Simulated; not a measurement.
# Random alloy of the diamond Si-Ge line, x = 0.25 (64 atoms): relaxation and levels of theory

Which bonds does the relaxation leave, and how do the Kohn-Sham gap, forces and pressure change with k-mesh and functional?

Calculated with an electronic-structure code: Kohn-Sham DFT, PBE, PAW (set soft_2), plane waves; cutoff 420 eV, Γ point, fermi-dirac smearing of 0.025 eV.

**The cell**

The cell holds 64 atoms: 48 Si and 16 Ge. Cell: a = 11.084 Å, b = 11.084 Å, c = 11.084 Å, α = 90.0°, β = 90.0°, γ = 90.0°. It derives from Si (diamond Si-Ge) and Ge, repeated 2×2×2. Diamond Si-Ge: 64 atoms, 16 of 64 Si sites given to Ge at random, cell and internal coordinates interpolated linearly between the end members (Vegard's rule); not relaxed, displaced by a Gaussian of 0.02 Å. Lattice constants are starting values near those of PBE.

Cell and atoms were relaxed with PBE. The walk converged after 3 steps by the program's count, with a largest force component of 0.0107 eV/Å; it began at an r.m.s. force component of 0.36 eV/Å. The edges went from 11.084, 11.084, 11.084 to 11.094, 11.091, 11.092 Å, and the volume from 21.274 to 21.326 Å³ an atom (+0.2 %).

The input of the reference single point:

```yaml
crystal:
  lattice:
    - [11.09434, 0.00086, -0.00043]
    - [0.00086, 11.0912, 0.0014]
    - [-0.00043, 0.0014, 11.09179]
  atoms:
    - { symbol: Si, position: [0.99998, 0.00321, 0.00021] }
    - { symbol: Si, position: [0.12383, 0.12855, 0.12266] }
    - { symbol: Si, position: [0.00154, 0.25306, 0.24861] }
    - { symbol: Si, position: [0.12386, 0.37457, 0.37569] }
    [... 58 atom lines left out ...]
    - { symbol: Si, position: [0.74962, 0.74957, 0.49986] }
    - { symbol: Si, position: [0.8718, 0.87209, 0.62664] }
kpoints:
  mp_grid: { grid: [1, 1, 1] }
hamiltonian:
  xc: pbe
scf:
  occupations: { method: fermi_dirac, width: 0.025 }
output:
  forces: true
  stress: true
  populations: true
  dos:
    method: { smearing: { sigma: 0.08 } }
    de: 0.05
    projected: { site_lists: { Ge: [Ge], Si: [Si] } }
  eigenvalues: true
  write_density: true
  write_potential: true
  volumetric_format: npy
```

**Bonds after relaxation**

Bonds by pair of elements; cutoffs follow the first minimum of g(r), held within bounds set by covalent radii, and pairs that aren't listed don't count as bonded:

| pair A-B | cutoff (Å) | bonds | mean length (Å) | spread (Å) | shortest (Å) | B about A | A about B |
| --- | --- | --- | --- | --- | --- | --- | --- |
| Si-Si | 2.77 | 71 | 2.38 | 0.008 | 2.36 | 2.96 | 2.96 |
| Si-Ge | 2.83 | 50 | 2.42 | 0.01 | 2.40 | 1.04 | 3.12 |
| Ge-Ge | 2.88 | 7 | 2.46 | 0.005 | 2.46 | 0.875 | 0.875 |

How many atoms have how many bonded neighbours:

| element | mean | 4 |
| --- | --- | --- |
| Ge | 4 | 16 |
| Si | 4 | 48 |

**Levels of theory**

Single points at the relaxed geometry:

```
functional  k-mesh  Kohn-Sham gap (eV)  pressure (GPa)  r.m.s. force component (eV/Å)  SCF cycles     time
       PBE   1×1×1               0.647           -0.01                          0.004           8     18 s
       PBE   2×2×2               0.581           -0.56                          0.015           8  2.5 min
     HSE06   1×1×1               1.259           -1.85                          0.025          22    4 min
    r2SCAN   1×1×1               0.845           -1.83                          0.033           8     48 s
    PBEsol   1×1×1               0.535           -2.10                          0.023           8     16 s
```

The gap is that between the highest filled and lowest empty Kohn-Sham level on the run's k-points. Cutoffs: 420 eV for PBE, HSE06 and PBEsol; 500 eV for r2SCAN. Times come from shared hosts and are rough.

**Findings**

The Kohn-Sham gap is 0.65 eV with PBE on the 1×1×1 mesh and 0.58 eV on 2×2×2. On the 1×1×1 mesh HSE06 changes the gap by +0.61 eV against PBE. Carrying that shift over to the 2×2×2 mesh gives 0.58 + 0.61 = 1.19 eV, an estimate that takes the shift to be alike at all k-points. On the reference's mesh the gap changes with r2SCAN by +0.20 eV and PBEsol by -0.11 eV. Against the reference the pressure changes with HSE06 by -1.8 GPa, r2SCAN by -1.8 GPa and PBEsol by -2.1 GPa; a negative change means a smaller volume than PBE would take. The denser mesh moves the energy by -107.4 meV/atom and the pressure by -0.55 GPa, so the reference mesh, on which the relaxation ran, isn't converged.

Limits: All single points share the geometry relaxed with PBE. One random arrangement of the atoms on their sites. In some runs the program notes that it cut back its work space to fit the memory limit, the exchange threshold is loose for the stress and the SCF threshold is loose for the stress. Spin–orbit coupling is left out; it splits the top valence bands of compounds with Ge, As, Se, Sb or Te and narrows their gaps.

Wall times in the study that this comes from, which may hold more runs than are used here (Si3Ge, 64 atoms), all on 4 threads of Arm Neoverse V1, shared host:

| run | level | k-mesh | cutoff | wall time |
| --- | --- | --- | --- | --- |
| SCF | PBE | 1×1×1 | 420 eV | 11 s |
| cell relaxation | PBE | 1×1×1 | 420 eV | 37 s |
| SCF and DOS | PBE | 1×1×1 | 420 eV | 18 s |
| SCF and DOS | PBE | 2×2×2 | 420 eV | 2.5 min |
| SCF and DOS | HSE06 | 1×1×1 | 420 eV | 4 min |
| SCF and DOS | r2SCAN | 1×1×1 | 500 eV | 48 s |
| SCF and DOS | PBEsol | 1×1×1 | 420 eV | 16 s |

[Logs are printed without paths, hosts, clocks, repeated set-up lines and the standing remarks that a program may print on its own settings, such as how far it seeks lower states.]

[Hosts, paths, dates, database ids (printed as entryN), source tags and the programs' standing remarks are cut or masked in the printed files.]
